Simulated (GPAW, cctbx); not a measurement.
# Bonding in ZnFe3C as X-rays see it

Question: by how much does bonding change the X-ray structure factors of ZnFe3C, how firmly does DFT give the change, and what does a routine refinement make of it?

The structure was built from the perovskite structure type, with a starting volume within about 10 % of a database entry's, and then relaxed; it need not be the stable form. All numbers below are calculated.

**1. Relax the structure**

The density hangs on the geometry, so cell and atoms are relaxed first, with the symmetry held. The cutoff is set higher than for the density because stress converges slowly with plane waves.

Settings: GPAW 26.7.0, PBE, 670 eV, 5×5×5 k-points, Fermi–Dirac width 0.1 eV, spin-polarised, BFGS to 0.03 eV/Å.

```text
cell
1.0
     3.775454760    0.000000000    0.000000000
     0.000000000    3.775454760    0.000000000
     0.000000000    0.000000000    3.775454760
Zn C Fe
1 1 3
Direct
0.000000000 0.000000000 0.000000000
0.500000000 0.500000000 0.500000000
0.000000000 0.500000000 0.500000000
0.500000000 0.000000000 0.500000000
0.500000000 0.500000000 0.000000000
```

```console
$ OMP_NUM_THREADS=1 mpirun -n 4 gpaw python run.py > gpaw.log
```

```text
BFGS:    0      -37.400343        0.096365
BFGS:    1      -37.400782        0.084357
BFGS:    2      -37.403393        0.001081
cell  3.7838 3.7838 3.7838  90.00 90.00 90.00
volume 54.173 A^3, largest force 0.000 eV/A, largest stress 0.02 GPa
```

After 2 steps the volume has changed by +0.7 % and the energy by -0.003 eV; the largest stress left is 0.02 GPa. It took 28 s on 4 cores of INTEL(R) XEON(R) PLATINUM 8581C CPU @ 2.30GHz (Emerald Rapids) (shared host), peak memory 0.89 GiB.

Relaxed structure: Pm-3m (no. 221), a = 3.7838 Å, b = 3.7838 Å, c = 3.7838 Å, α = 90.00°, β = 90.00°, γ = 90.00°.

```csv
atom,mult.,x,y,z
Zn1,1,0,0,0
Fe1,3,0,1/2,1/2
C1,1,1/2,1/2,1/2
```

**2. Density and charge transfer**

X-rays see the whole electron density, so the PAW density is rebuilt with its core regions. Subtracting spherical free atoms from the same code cancels the cores and leaves the deformation density Δρ, the part due to bonding.

Settings: PBE, 550 eV, 6×6×6 k-points, Fermi–Dirac width 0.1 eV, spin-polarised; primitive cell of 5 atoms.

```console
$ OMP_NUM_THREADS=1 mpirun -n 4 gpaw python run.py > gpaw.log
```

```text
|iter:   1|       0s |  -39.437378 | +0.48 |       |  +9.0128|
|iter:   2|       1s |  -38.496036 | -1.50 | -0.94 |  +8.9196|
|iter:   3|       3s |  -37.038142 | -1.14 | -0.98 |  +7.8390|
...
|iter:  12|      10s |  -37.311957c| -5.83 | -3.17 |  +4.2019|
|iter:  13|      10s |  -37.311977c| -7.02 | -4.09c|  +4.1991|
|iter:  14|      11s |  -37.311974c| -7.65c| -4.74c|  +4.1993|
```

```text
grid (42, 42, 42)  electrons 114.000  moved by bonding 0.682 e
deformation density beyond 0.5 A of the nuclei: max 0.240, min -0.085 e/A^3
atom        x       y       z   Voronoi charge  moment
Zn1    0.0000  0.0000  0.0000      0.319      -0.08
Fe2    0.0000  0.5000  0.5000      0.016       1.49
Fe3    0.5000  0.0000  0.5000      0.016       1.49
Fe4    0.5000  0.5000  0.0000      0.016       1.49
C 5    0.5000  0.5000  0.5000     -0.366      -0.07
mean inner potential of superposed free atoms 25.554 V
total magnetic moment 4.199 muB
```

Deformation density in a plane through the shortest contact of the Fe atom at the origin, in 0.01 e/Å³ (clipped at ±99); x from -1.6 to 3.5 Å, y from 2.4 down to -2.4 Å:

```text
  0  -1  -4  -8   .   .  -8  -7  -2   0   0   0   0  -4  -8   .
  0   0  -1  -5  -7  -8  -7  -3   0   0   0   0   0  -1  -5  -7
  1   0   0   0  -2  -2  -1   0   0   0   1   1   0   0   0  -1
  2   1   1   0  -1  -1   0   0   1   1   2   2   1   1   0  -1
  6   4   1  -2  -3  -3  -3  -1   3   5   7   6   4   1  -2  -3
  5   8   4  -2 -14   .  -5   1   7   6   .   5   8   5  -2 -11
  .  10   8   8   .   .   .   6  11   .   .   .   9   9   7   .
  5   8   4  -2 -14   .  -5   1   7   6   .   5   8   5  -2 -11
  6   4   1  -2  -3  -3  -3  -1   3   5   7   6   4   1  -2  -3
  2   1   1   0  -1  -1   0   0   1   1   2   2   1   1   0  -1
  1   0   0   0  -2  -2  -1   0   0   0   1   1   0   0   0  -1
  0   0  -1  -5  -7  -8  -7  -3   0   0   0   0   0  -1  -5  -7
  0  -1  -4  -8   .   .  -8  -7  -2   0   0   0   0  -4  -8   .
```

Atoms in or within 0.15 Å of the plane: Fe (0.0, 0.0), C (1.9, 0.0) Å. Dots mark points within about 0.45 Å of a nucleus; large values next to them are atomic features.

C gains most (-0.37 e) and Zn loses most (+0.32 e), as electronegativity suggests. Such charges fall far short of formal ones, since overlapping free atoms already put density on their neighbours. Along the shortest contact from the Fe atom at the map's origin, Fe–C at 1.89 Å, Δρ is +0.09 e/Å³ at the midpoint and highest, +0.11, 1.17 Å from Fe (points within 0.5 Å of a nucleus left out): a bond charge, the mark of covalency, pulled towards C. At the midpoints of other shortest contacts it is 0.00 (Zn–Fe, 2.68 Å), +0.01 (Fe–Fe, 2.68 Å) and +0.01 (Zn–C, 3.28 Å) e/Å³. Point values carry grid noise of about 0.01 e/Å³. The cell's moment is 4.20 μB; the largest inside an atomic sphere is 1.49 μB. The run needed 14 iterations, 18 s.

**3. Structure factors**

The Fourier components of Δρ, added to those of the free atoms, give the static X-ray structure factors; the Mott–Bethe relation turns them into the Fourier components V of the potential that fast electrons feel.

```text
static structure factors of the conventional cell: F in electrons, V (Mott-Bethe) in volts
   h  k  l      d  |F| table  |F| free   |F| DFT   change   |V| free  |V| DFT  change %
   0  1  0  3.7838     0.305     0.290     0.780    0.490     2.072    1.478    -28.6
   0  1  1  2.6756     7.994     8.006     8.053    0.046     1.207    1.180     -2.3
   1  1  1  2.1846    77.249    76.819    76.537   -0.283    10.168   10.282      1.1
   0  2  0  1.8919    78.453    78.016    78.002   -0.014    10.897   10.902      0.0
   0  2  1  1.6922     1.469     1.409     1.359   -0.050     0.826    0.814     -1.5
   1  2  1  1.5447     6.233     6.180     6.203    0.023     0.771    0.767     -0.6
   0  2  2  1.3378    63.958    63.770    63.731   -0.038     7.606    7.612      0.1
   1  2  2  1.2613     1.627     1.566     1.608    0.042     0.480    0.486      1.2
   0  3  0  1.2613     1.627     1.566     1.596    0.030     0.480    0.484      0.8
   0  3  1  1.1965     5.367     5.329     5.299   -0.030     0.566    0.569      0.6
   1  3  1  1.1409    53.075    53.000    53.032    0.032     5.396    5.392     -0.1
   2  2  2  1.0923    54.740    54.709    54.608   -0.100     5.985    5.995      0.2
   0  3  2  1.0494     1.449     1.409     1.498    0.090     0.318    0.326      2.6
   1  3  2  1.0113     4.775     4.746     4.777    0.031     0.455    0.452     -0.6
```

The largest X-ray change is +0.49 e on 010, 169.0 % of |F|. For electrons V goes as (Z − F)/g², and among components above 0.1 V the largest relative change is this: |V| of 010 moves by -28.6 % (2.07 to 1.48 V) against +169.0 % in |F|. The tabulated Hartree–Fock atoms differ from the free DFT atoms by up to 0.44 e, so the choice of reference atom matters too.

**4. The functional ladder**

The same geometry is run with other functionals, to see whether the bonding signal is larger than the spread between approximations. Free atoms are LDA for LDA and PBE otherwise. Any other changed setting is in the row's label.

```csv
run,ΔF 010 (e),ΔF 111 (e),ΔF 222 (e),q(C) (e),moved (e),time
PBE,+0.490,-0.283,-0.100,-0.366,0.682,18 s
LDA,+0.489,-0.275,-0.098,-0.361,0.632,17 s
RPBE,+0.492,-0.272,-0.101,-0.368,0.697,15 s
```

At the base's settings ΔF(010) spans +0.489 to +0.492 e, a spread of 1 % of the PBE value; over the three listed reflections the spread is at most 4 %, so sign and size hold across the functionals. Times are from shared hosts.

**5. What a spherical-atom refinement makes of it**

Routine crystallography fits spherical atoms. To see the bias, intensities are simulated from tabulated atoms plus the DFT change ΔF, so that bonding alone can misfit (2516 reflections of the full sphere, merged to the counts below, to 0.45 Å, 1.5 % proportional noise plus counting noise, assumed isotropic U as listed, Δρ smeared by the mean U) and refined with cctbx over different ranges.

| range | data | R1 | GooF | U Zn1 (true 0.0095) | U Fe1 (true 0.01) | U C1 (true 0.0149) | largest shift (Å) | Δρ max, min (e/Å³) |
| --- | --- | --- | --- | --- | --- | --- | --- | --- |
| all data | 91 | 0.0049 | 1.21 | 0.0095 | 0.0100 | 0.0149 | 0.0000 | 0.31, -0.22 |
| low resolution, d > 0.84 | 21 | 0.0041 | 1.35 | 0.0095 | 0.0100 | 0.0140 | 0.0000 | 0.12, -0.08 |
| high order, d < 0.75 | 65 | 0.0056 | 1.18 | 0.0095 | 0.0100 | 0.0150 | 0.0000 | 0.20, -0.16 |
| occupancies free, d > 0.7 | 32 | 0.0034 | 1.17 | 0.0094 | 0.0100 | 0.0153 | 0.0000 | 0.13, -0.07 |

With all data GooF is 1.21, so at this noise the bonding hardly shows; the top residual peak lies 0.00 Å from C and 1.89 Å from Fe, on the atom. No U is off by more than 3 s.u. at low resolution. Symmetry fixes every coordinate, so the shifts are zero by construction. With Zn1 held at 1 and the scale free, the other occupancies refine to Fe1 1.002(0.001) and C1 1.025(0.011), within three s.u. of full.

**6. Answer**

Bonding moves 0.68 e in the primitive cell of ZnFe3C and changes the structure factors of the conventional cell in the table above by at most 0.49 e (010, 169.0 %), and among reflections above 2 % of the strongest by up to 2.7 % (122). The shortest bond, Fe–C, has Δρ = +0.09 e/Å³ at its midpoint, a covalent bond charge. At the base's settings ΔF(010) spans +0.489 to +0.492 e, a spread of 1 % of the PBE value; over the three listed reflections the spread is at most 4 %, so sign and size hold across the functionals. With all data GooF is 1.21, so at this noise the bonding hardly shows. Limits: static density, frozen cores, no spin–orbit coupling; a ferromagnetic start is the only order tried, and the real ground state may be antiferromagnetic or insulating.

[Outputs are excerpts: Python notices, other lines and further rows are left out; steps that failed or that the build refused (PBEsol, TPSS) are not shown.]

[Logs are printed without paths, hosts, clocks, repeated set-up lines and the standing remarks that a program may print on its own settings, such as how far it seeks lower states.]
